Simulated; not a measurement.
# Lattice dynamics of PbS (model cell, started as NiAs type)

Wanted: phonon frequencies of PbS (model cell, started as NiAs type) and what follows from them.

Program: an electronic-structure code. Level of theory: DFT PBEsol, scalar-relativistic, plane waves, PAW. Results are calculated unless marked as measured.

The structure was built from a prototype and need not be the compound's stable phase.

### 1. The structure

The structure is hexagonal, space group P6_3/mmc (No. 194). Conventional cell: a = 4.157 Å, b = 4.157 Å, c = 6.650 Å, α = 90.00°, β = 90.00°, γ = 120.00°. Nearest to Pb lie 6 S at 2.92 Å. Nearest to S lie 6 Pb at 2.92 Å. Farther neighbours and most contacts between anions are not listed.

### 2. Bringing the structure to rest

The cell and atoms are relaxed, since residual forces and stress would shift the frequencies.

File input.yaml:

```yaml
crystal:
  lattice:
    - [4.15652, 0.0, 0.0]
    - [-2.07826, 3.59965, 0.0]
    - [0.0, 0.0, 6.65042]
  atoms:
    - { symbol: Pb, position: [0.0, 0.0, 0.0] }
    - { symbol: Pb, position: [0.0, 0.0, 0.5] }
    - { symbol: S, position: [0.333333, 0.666667, 0.25] }
    - { symbol: S, position: [0.666667, 0.333333, 0.75] }
kpoints:
  mp_grid: { grid: [12, 12, 6] }
hamiltonian:
  xc: pbesol
scf:
  occupations: { method: gaussian, width: 0.1 }
output:
  forces: true
  stress: true
  eigenvalues: true
relax:
  adjacent_minimum: "off"
  f_tol: 0.005
  max_steps: 80
  cell: { stress_tol: 0.05 }
```

On the command line:

```bash
dft run input.yaml --threads 4 --pin off --max-ram 7168MiB --backend cpu --events-out ev --progress --plain --runs-dir out
```

Numbers of over 12 decimals in the logs are rounded to 6 here.

Output:

```text
Warning: the atoms were moved onto the symmetric positions of the space group found under crystal.symmetry.tolerance 1.0e-5 (fractional; no operation is sought that the atoms, as they stand in a round, miss by more than twice it, and no atom is moved by as much as it), and the run uses the moved positions. Before a round's move an operation carried an atom to 4.16e-6 Å from where it should land, the largest such dist [...]
Engine: dft, x86_64-unknown-linux-gnu
Pseudopotentials: kind: paw
Pseudopotential: Pb, paw, valence charge 14, recommended cutoff 420 eV (normal), Pb.paw
Pseudopotential: S, paw, valence charge 6, recommended cutoff 420 eV (normal), S.paw
Functional definition: PBEsol
  exchange = pbesol_x
  correlation = pbesol_c
Crystal: 4 atoms, lattice volume = 99.504 Å³
Basis set: ecut = 420 eV, 1913 PW (Γ), exchange–correlation on 60×60×90 points (8 copies of the dense FFT grid, shifted against one another)
Bands: 24, of which v1, the nominal top of the filled ones, is band 20 counted from 1 (19 counted from 0)
Symmetry: 24 space group operations
Space group: P63/mmc (ITA 194), of the structure as read, at distance tolerance 4.6e-5 Å
k-points: 76 of 864
Non-local potential: Pb, projectors of the file, l = 0: 2, l = 1: 2, l = 2: 2, l = 3: 2
Non-local potential: S, projectors of the file, l = 0: 2, l = 1: 2, l = 2: 2
PAW form: soft (Blöchl's): semilocal exchange-correlation on the pseudo side does not see the compensation charge
PAW frozen core: Pb, regenerated for the run's functional, and the local potential with it (the file was generated under x = pbe(κ = 0.804, μ = 0.219515), c = pbe(β = 0.066725))
PAW frozen core: S, regenerated for the run's functional, and the local potential with it (the file was generated under x = pbe(κ = 0.804, μ = 0.219515), c = pbe(β = 0.066725))
PAW one-centre angular grid: Pb, 590 points (default); XC on 64 Gauss nodes
PAW one-centre angular grid: S, 110 points (default); XC on 64 Gauss nodes
Initial density: superposition of atomic densities (neutral atoms: chi_scale 0, normalization atom), corrected by the library's trained network
Initial wavefunctions: pseudopotential atomic-orbital guess
Functional: x = pbesol(κ = 0.804, μ = 0.123457), c = pbesol(β = 0.046)
SCF iter   1: F=—  HF=-25281.410235 eV  |F-HF|=—  |Δ(HF+E_count)|=         —  Δρ=4.56e-3  dr2=3.70e-2  ethr=1.77e-3  ⟨swp⟩=6.7  Hψ=8935  notcnv=0
preconditioner: auto → Kerker (q_TF=auto, 2.344 Å⁻¹)  [metal: Δε(μ)=0.022 eV  Ē_g=13.998 eV  σ=0.100 eV  W_gap=0.12  n_scr=22 (ndim 8)  ℏωp=23.5 eV  f_vac=0.005  D(μ)=0.38/eV (n_scr^D=0)]
SCF iter   2: F=—  HF=-25281.400383 eV  |F-HF|=—  |Δ(HF+E_count)|=   9.85e-3  Δρ=2.11e-3  dr2=7.04e-3  ethr=9.25e-5  ⟨swp⟩=1.1  Hψ=2480  notcnv=0
SCF iter   3: F=—  HF=-25281.398589 eV  |F-HF|=—  |Δ(HF+E_count)|=   1.79e-3  Δρ=3.92e-4  dr2=1.57e-4  ethr=1.76e-5  ⟨swp⟩=2.1  Hψ=2361  notcnv=0
SCF iter   4: F=—  HF=-25281.398597 eV  |F-HF|=—  |Δ(HF+E_count)|=   7.93e-6  Δρ=1.48e-4  dr2=2.45e-5  ethr=3.93e-7  ⟨swp⟩=2.3  Hψ=2476  notcnv=0
SCF iter   5: F=—  HF=-25281.398581 eV  |F-HF|=—  |Δ(HF+E_count)|=   1.65e-5  Δρ=3.48e-5  dr2=1.83e-6  ethr=6.13e-8  ⟨swp⟩=2.4  Hψ=2433  notcnv=0
SCF iter   6: F=—  HF=-25281.398582 eV  |F-HF|=—  |Δ(HF+E_count)|=   1.25e-6  Δρ=1.21e-5  dr2=2.45e-7  ethr=4.57e-9  ⟨swp⟩=2.2  Hψ=2510  notcnv=0
SCF iter   7: F=-25281.398582 eV  HF=-25281.398582 eV  |F-HF|=3.23e-9  |Δ(HF+E_count)|=   1.45e-7  Δρ=2.75e-6  dr2=6.42e-9  ethr=2.50e-10  ⟨swp⟩=6.0  Hψ=8826  notcnv=0
SCF 1 converged in 7 iterations: F = -25281.398582 eV  dr2 = 6.42e-9
  greatest PAW one-centre occupation: 0.982 electrons in one spin orbital (limit 2), on the Pb atom at site 1 (counted from 0), in its partial waves of l = 2
relax step   1: F+E_penalty+E_count = -25281.39858210 eV  Δ(F+E_penalty+E_count) = +0.000e0 eV  max|allowed force component| = 1.018e-16 eV/Å  Δτ_max = 0.0000 Å  P = +3.871 GPa  Ω = 99.504 Å³  (7 SCF iters, dr2 threshold 1.00e-7 eV, accepted)
Crystal: 4 atoms, lattice volume = 105.543 Å³
Basis set: ecut = 420 eV, 2033 PW (Γ), exchange–correlation on 60×60×90 points (8 copies of the dense FFT grid, shifted against one another)
Initial density: handed on by an earlier stage of this run
Initial wavefunctions: those handed on with the density
iter 1 solved again at ethr=6.39e-6 eV; its pass at ethr=3.10e-3 eV (dr2=2.56e-3 eV) is discarded
SCF iter   1: F=—  HF=-25281.543709 eV  |F-HF|=—  |Δ(HF+E_count)|=         —  Δρ=1.41e-3  dr2=2.61e-3  ethr=6.39e-6  ⟨swp⟩=1.9  Hψ=12945  notcnv=0
preconditioner: auto → Resta (q_TF=auto, 2.321 Å⁻¹)  ε∞=3.7  [insulator: Δε(μ)=0.143 eV  Ē_g=13.827 eV  σ=0.100 eV  W_gap=0.56  n_scr=22 (ndim 8)  ℏωp=22.9 eV  f_vac=0.012  D(μ)=0.14/eV (n_scr^D=0)  ε∞_Penn≈3.7]
SCF iter   2: F=—  HF=-25281.543602 eV  |F-HF|=—  |Δ(HF+E_count)|=   1.06e-4  Δρ=8.24e-4  dr2=1.07e-3  ethr=6.39e-6  ⟨swp⟩=1.0  Hψ=1824  notcnv=0
SCF iter   3: F=—  HF=-25281.543611 eV  |F-HF|=—  |Δ(HF+E_count)|=   8.82e-6  Δρ=1.77e-4  dr2=6.06e-5  ethr=2.67e-6  ⟨swp⟩=2.3  Hψ=2336  notcnv=0
SCF iter   4: F=—  HF=-25281.543593 eV  |F-HF|=—  |Δ(HF+E_count)|=   1.78e-5  Δρ=6.74e-5  dr2=5.05e-6  ethr=1.52e-7  ⟨swp⟩=2.0  Hψ=2409  notcnv=0
SCF iter   5: F=-25281.543601 eV  HF=-25281.543600 eV  |F-HF|=3.66e-7  |Δ(HF+E_count)|=   6.76e-6  Δρ=1.31e-5  dr2=2.09e-7  ethr=1.00e-9  ⟨swp⟩=4.1  Hψ=8551  notcnv=0
SCF 2 converged in 5 iterations: F = -25281.543601 eV  dr2 = 2.09e-7
  greatest PAW one-centre occupation: 0.981 electrons in one spin orbital (limit 2), on the Pb atom at site 0 (counted from 0), in its partial waves of l = 2
relax step   2: F+E_penalty+E_count = -25281.54360052 eV  Δ(F+E_penalty+E_count) = -1.450e-1 eV  max|allowed force component| = 2.220e-16 eV/Å  Δτ_max = 0.0000 Å  P = -0.208 GPa  Ω = 105.543 Å³  energy of the carried Pulay correction = -5.398e-4 eV  (5 SCF iters, dr2 threshold 4.00e-7 eV, accepted)
Crystal: 4 atoms, lattice volume = 104.584 Å³
Basis set: ecut = 420 eV, 2029 PW (Γ), exchange–correlation on 60×60×90 points (8 copies of the dense FFT grid, shifted against one another)
iter 1 solved again at ethr=6.95e-6 eV; its pass at ethr=3.10e-3 eV (dr2=2.78e-3 eV) is discarded
SCF iter   1: F=—  HF=-25281.593109 eV  |F-HF|=—  |Δ(HF+E_count)|=         —  Δρ=1.42e-3  dr2=2.99e-3  ethr=6.95e-6  ⟨swp⟩=2.3  Hψ=12903  notcnv=0
preconditioner: auto → Kerker (q_TF=auto, 2.324 Å⁻¹)  [metal: Δε(μ)=0.062 eV  Ē_g=13.842 eV  σ=0.100 eV  W_gap=0.34  n_scr=22 (ndim 8)  ℏωp=23.0 eV  f_vac=0.001  D(μ)=0.11/eV (n_scr^D=0)]
SCF iter   2: F=—  HF=-25281.592916 eV  |F-HF|=—  |Δ(HF+E_count)|=   1.93e-4  Δρ=9.35e-4  dr2=1.56e-3  ethr=6.95e-6  ⟨swp⟩=1.0  Hψ=1824  notcnv=0
SCF iter   3: F=—  HF=-25281.592779 eV  |F-HF|=—  |Δ(HF+E_count)|=   1.37e-4  Δρ=2.20e-4  dr2=1.06e-4  ethr=3.89e-6  ⟨swp⟩=2.0  Hψ=2487  notcnv=0
SCF iter   4: F=—  HF=-25281.592763 eV  |F-HF|=—  |Δ(HF+E_count)|=   1.62e-5  Δρ=4.54e-5  dr2=1.96e-6  ethr=2.64e-7  ⟨swp⟩=2.0  Hψ=2562  notcnv=0
SCF iter   5: F=-25281.592764 eV  HF=-25281.592764 eV  |F-HF|=1.56e-7  |Δ(HF+E_count)|=   1.07e-6  Δρ=1.11e-5  dr2=1.40e-7  ethr=1.00e-9  ⟨swp⟩=6.7  Hψ=8774  notcnv=0
SCF 3 converged in 5 iterations: F = -25281.592764 eV  dr2 = 1.40e-7
relax step   3: F+E_penalty+E_count = -25281.59276443 eV  Δ(F+E_penalty+E_count) = -4.916e-2 eV  max|allowed force component| = 1.619e-16 eV/Å  Δτ_max = 0.0000 Å  P = -0.153 GPa  Ω = 104.584 Å³  energy of the carried Pulay correction = -4.546e-4 eV  (5 SCF iters, dr2 threshold 4.00e-7 eV, accepted)
[...]
relax step   4: F+E_penalty+E_count = -25281.59362251 eV  Δ(F+E_penalty+E_count) = -8.581e-4 eV  max|allowed force component| = 3.007e-16 eV/Å  Δτ_max = 0.0000 Å  P = -0.013 GPa  Ω = 104.192 Å³  energy of the carried Pulay correction = -4.200e-4 eV  (4 SCF iters, dr2 threshold 1.86e-7 eV, accepted)
Basis set: ecut = 420 eV, 2005 PW (Γ), exchange–correlation on 60×60×100 points (8 copies of the dense FFT grid, shifted against one another)
Initial wavefunctions: pseudopotential atomic-orbital guess (no wavefunctions were taken with the density)
iter 1 solved again at ethr=1.46e-7 eV; its pass at ethr=3.10e-3 eV (dr2=5.85e-5 eV) is discarded
SCF iter   1: F=—  HF=-25281.594343 eV  |F-HF|=—  |Δ(HF+E_count)|=         —  Δρ=7.41e-5  dr2=7.62e-7  ethr=1.46e-7  ⟨swp⟩=3.4  Hψ=14151  notcnv=0
SCF iter   2: F=—  HF=-25281.594280 eV  |F-HF|=—  |Δ(HF+E_count)|=   6.29e-5  Δρ=3.90e-5  dr2=2.06e-7  ethr=1.90e-9  ⟨swp⟩=2.6  Hψ=3325  notcnv=0
SCF iter   3: F=—  HF=-25281.594281 eV  |F-HF|=—  |Δ(HF+E_count)|=   1.20e-6  Δρ=3.14e-6  dr2=4.84e-9  ethr=5.14e-10  ⟨swp⟩=2.1  Hψ=3182  notcnv=0
SCF iter   4: F=—  HF=-25281.594281 eV  |F-HF|=—  |Δ(HF+E_count)|=   4.54e-9  Δρ=5.32e-7  dr2=5.87e-10  ethr=1.21e-11  ⟨swp⟩=2.4  Hψ=3347  notcnv=0
SCF iter   5: F=—  HF=-25281.594281 eV  |F-HF|=—  |Δ(HF+E_count)|=  2.51e-10  Δρ=1.50e-7  dr2=4.37e-11  ethr=1.47e-12  ⟨swp⟩=2.0  Hψ=2469  notcnv=0
SCF iter   6: F=-25281.594281 eV  HF=-25281.594281 eV  |F-HF|=7.28e-12  |Δ(HF+E_count)|=  7.28e-12  Δρ=4.41e-8  dr2=2.77e-12  ethr=1.00e-12  ⟨swp⟩=4.9  Hψ=6727  notcnv=0
SCF 5 converged in 6 iterations: F = -25281.594281 eV  dr2 = 2.77e-12
  greatest PAW one-centre occupation: 0.982 electrons in one spin orbital (limit 2), on the Pb atom at site 0 (counted from 0), in its partial waves of l = 2
relax step   5: F+E_penalty+E_count = -25281.59428091 eV  Δ(F+E_penalty+E_count) = -6.584e-4 eV  max|allowed force component| = 3.007e-16 eV/Å  Δτ_max = 0.0000 Å  P = -0.007 GPa  Ω = 104.192 Å³  stress off target by 1.14e-2 GPa  SCF on the basis re-selected at this cell (its energy is not comparable with the rows above)  (6 SCF iters)
basis re-selected at this cell: Δ(F+E_penalty+E_count) = -6.584e-4 eV, ΔP = +0.006 GPa vs the last step (what re-selecting the basis moved, of the pressure what is left beyond the Pulay correction that the steps carried, after the strain that the cell walked since its last selection, with what the two solves' SCF thresholds leave and, on support functions, any second-order correction that the steps lacked; it is no measure of the basis error at this ecutwfc). The dense FFT grid was sized anew with the basis: this SCF ran on 30×30×50 points, the steps before it on 30×30×45, so part of this shift can come from that change (see relax.cell in the input reference). [rest of the remark cut]
SCF converged after 6 iterations
Free energy (F): -25281.594281 eV
Harris-Foulkes:  -25281.594281 eV  (|F-HF|=7.28e-12)
Internal energy: -25281.593692 eV  (E = F + TS)
E sigma→0 (E₀):  -25281.593986 eV
Entropy (-TS):   -0.000589 eV (-0.147 meV/atom)
Fermi energy:    8.578226 eV
--- Per-component energies (eV) ---
  E_band       = -115.581997
  E_kinetic    = 786.791568
  E_local      = -2477.494244  (includes V_loc(G=0)·N_el)
  E_nonlocal   = 761.609363
  E_hartree    = 963.304098
  E_xc         = -631.202520
  E_vxc        = -440.989509  (∫ρ·V_xc dr)
  E_paw        = -21674.660349  (= ΣΔE_a)
  E_vpaw       = -672.107501  (= ΣTr[D̂ρ^β])
  E_aug_tail   = 0.000096  (compensation charges beyond the density's cutoff)
  E_ewald      = -3010.189836
  E_core_change = 0.248132  (= ΣΔE_core)
  E_smearing   = -0.000589  (= −TS)
  E_closure    = 0.000000  (closes the sum)
  Σ components = -25281.594281   (vs F -25281.594281, Δ=0.00e0)
--- Forces (eV/Å), atoms counted from 1 ---
  atom   1  Pb    -0.00000000    -0.00000000    -0.00000000
  atom   2  Pb    -0.00000000     0.00000000     0.00000000
  atom   3  S     -0.00000000    -0.00000000    -0.00000000
  atom   4  S     -0.00000000     0.00000000     0.00000000
  max |Σ_I F_I| component: 1.30e-16 eV/Å
--- Stress (GPa, compression-positive) ---
       -0.011361      -0.000000       0.000000
        0.000000      -0.011361       0.000000
        0.000000       0.000000       0.000500
  P = ⅓ Tr σ = -0.0074 GPa (-0.074 kbar)
--- Band table (eV; the first three rows and the last of 76) ---
  k-point 0: bands = [... 16 lower, 6.3465, 6.8075, 6.8075, 8.5990, 8.8638, 11.6749, 11.6749, 12.1515]
  k-point 1: bands = [... 16 lower, 6.3782, 6.7779, 6.7779, 8.0836, 9.4319, 11.6737, 11.6737, 12.0681]
  k-point 2: bands = [... 16 lower, 6.4644, 6.6958, 6.6958, 7.4858, 10.1897, 11.6889, 11.6889, 11.8985]
  k-point 75: bands = [... 16 lower, 6.2277, 6.2277, 6.3123, 6.3123, 8.8993, 8.8993, 12.1812, 12.1812]
--- Relaxed structure (4 steps of the walk, 4 accepted, 1 SCFs on fresh bases) ---
  F+E_penalty+E_count = -25281.59428091 eV   max|allowed force component| = 3.007e-16 eV/Å   (the final SCF, on the basis selected at the relaxed cell)
  cell:  # Å, volume = 104.1921 Å³
    - [4.068340, 0, 0.0]
    - [-2.034170, 3.523286, 0.0]
    - [0.0, 0.0, 7.268920]
  atoms:
    - { symbol: Pb, position: [0, 0, 0] }
    - { symbol: Pb, position: [0, 0, 0.5] }
    - { symbol: S, position: [0.333333, 0.666667, 0.25] }
    - { symbol: S, position: [0.666667, 0.333333, 0.750000] }
```

The job ended after 7.9 s (4 threads of Intel Xeon 6975P-C (Granite Rapids), shared host; peak memory 0.55 GiB; 29 s of CPU time).

Relaxation path:

| step | energy less that of the first step (eV) | largest force component (eV/Å) | pressure (GPa) | volume (Å³) |
| --- | --- | --- | --- | --- |
| 1 | 0.0000 | 0.0000 | 3.87 | 99.50 |
| 2 | -0.1450 | 0.0000 | -0.21 | 105.54 |
| 3 | -0.1942 | 0.0000 | -0.15 | 104.58 |
| 4 | -0.1950 | 0.0000 | -0.01 | 104.19 |
| 5* | -0.1957 | 0.0000 | -0.01 | 104.19 |

Relaxation steps marked * repeat the geometry before them on a plane-wave basis chosen anew for their cell, so energy and pressure can jump there.

The run keeps the 24 symmetry operations that it works with, so distortions that break them were not tested.

| conventional cell, symmetrised | before | after | change |
| --- | --- | --- | --- |
| a (Å) | 4.157 | 4.068 | -2.1 % |
| b (Å) | 4.157 | 4.068 | -2.1 % |
| c (Å) | 6.650 | 7.269 | +9.3 % |
| volume (Å³/atom) | 24.88 | 26.05 | +4.7 % |

The relaxed structure:

```xyz
4
Lattice="4.0683 0.0000 0.0000 -2.0342 3.5233 0.0000 0.0000 0.0000 7.2689" Properties=species:S:1:pos:R:3 pbc="T T T"
Pb    0.0000    0.0000    0.0000
Pb    0.0000    0.0000    3.6345
S     0.0000    2.3489    1.8172
S     2.0342    1.1744    5.4517
```

Numbers from this step:

| Item | Value |
| --- | --- |
| pressure | -0.007407 GPa |
| volume per atom | 26.05 Å³ |
| gap on the k-mesh | 0 eV |

In this step the volume went from 24.88 to 26.05 Å³/atom.

### 3. Relaxing to small forces for the phonons

Phonons need a cell at rest on their own settings, so the relaxation is repeated with tight tolerances on forces and stress on the k mesh and occupations of the first response run.

File input.yaml:

```yaml
crystal:
  lattice:
    - [4.0683400408, 0.0, 0.0]
    - [-2.0341700204, 3.5232858266, 0.0]
    - [0.0, 0.0, 7.2689196984]
  atoms:
    - { symbol: Pb, position: [0.0, 0.0, 0.0] }
    - { symbol: Pb, position: [0.0, 0.0, 0.5] }
    - { symbol: S, position: [0.3333333333, 0.6666666667, 0.25] }
    - { symbol: S, position: [0.6666666667, 0.3333333333, 0.75] }
kpoints:
  mp_grid: { grid: [12, 12, 6] }
hamiltonian:
  xc: pbesol
scf:
  occupations: { method: methfessel_paxton, width: 0.15 }
output:
  forces: true
  stress: true
  eigenvalues: true
relax:
  adjacent_minimum: "off"
  f_tol: 0.001
  max_steps: 60
  cell: { stress_tol: 0.01 }
```

Output:

```text
[...]
Crystal: 4 atoms, lattice volume = 104.192 Å³
Basis set: ecut = 420 eV, 2005 PW (Γ), exchange–correlation on 60×60×100 points (8 copies of the dense FFT grid, shifted against one another)
Bands: 24, of which v1, the nominal top of the filled ones, is band 20 counted from 1 (19 counted from 0)
Symmetry: 24 space group operations
[...]
k-points: 76 of 864
[...]
--- Relaxed structure (1 steps of the walk, 1 accepted, 1 SCFs on fresh bases) ---
[...]
cell:  # Å, volume = 104.1921 Å³
    - [4.068340, 0.0, 0.0]
    - [-2.034170, 3.523286, 0.0]
    - [0.0, 0.0, 7.2689196984]
  atoms:
    - { symbol: Pb, position: [0.0, 0.0, 0.0] }
    - { symbol: Pb, position: [0.0, 0.0, 0.5] }
    - { symbol: S, position: [0.333333, 0.666667, 0.25] }
    - { symbol: S, position: [0.666667, 0.333333, 0.75] }
[key lines of the parts left out:]
SCF converged after 6 iterations
Free energy (F): -25281.593942 eV
Fermi energy:    8.570367 eV
P = ⅓ Tr σ = -0.0027 GPa (-0.027 kbar)
```

It took 3.6 s on 4 threads; peak memory 0.54 GiB.

Little changed from the start: no atom moved by 0.005 Å and no cell edge by 0.1 %.

Numbers from this step:

```yaml
pressure: -0.002749 GPa
```

The forces vanish by symmetry and the pressure is -0.003 GPa, within the tolerances set. The cell now holds 26.05 Å³/atom.

[end of part 1 of 2]

[Logs are printed without paths, hosts, clocks, repeated set-up lines and the standing remarks that a program may print on its own settings, such as how far it seeks lower states.]

[Hosts, paths, dates, database ids (printed as entryN), source tags and the programs' standing remarks are cut or masked in the printed files.]
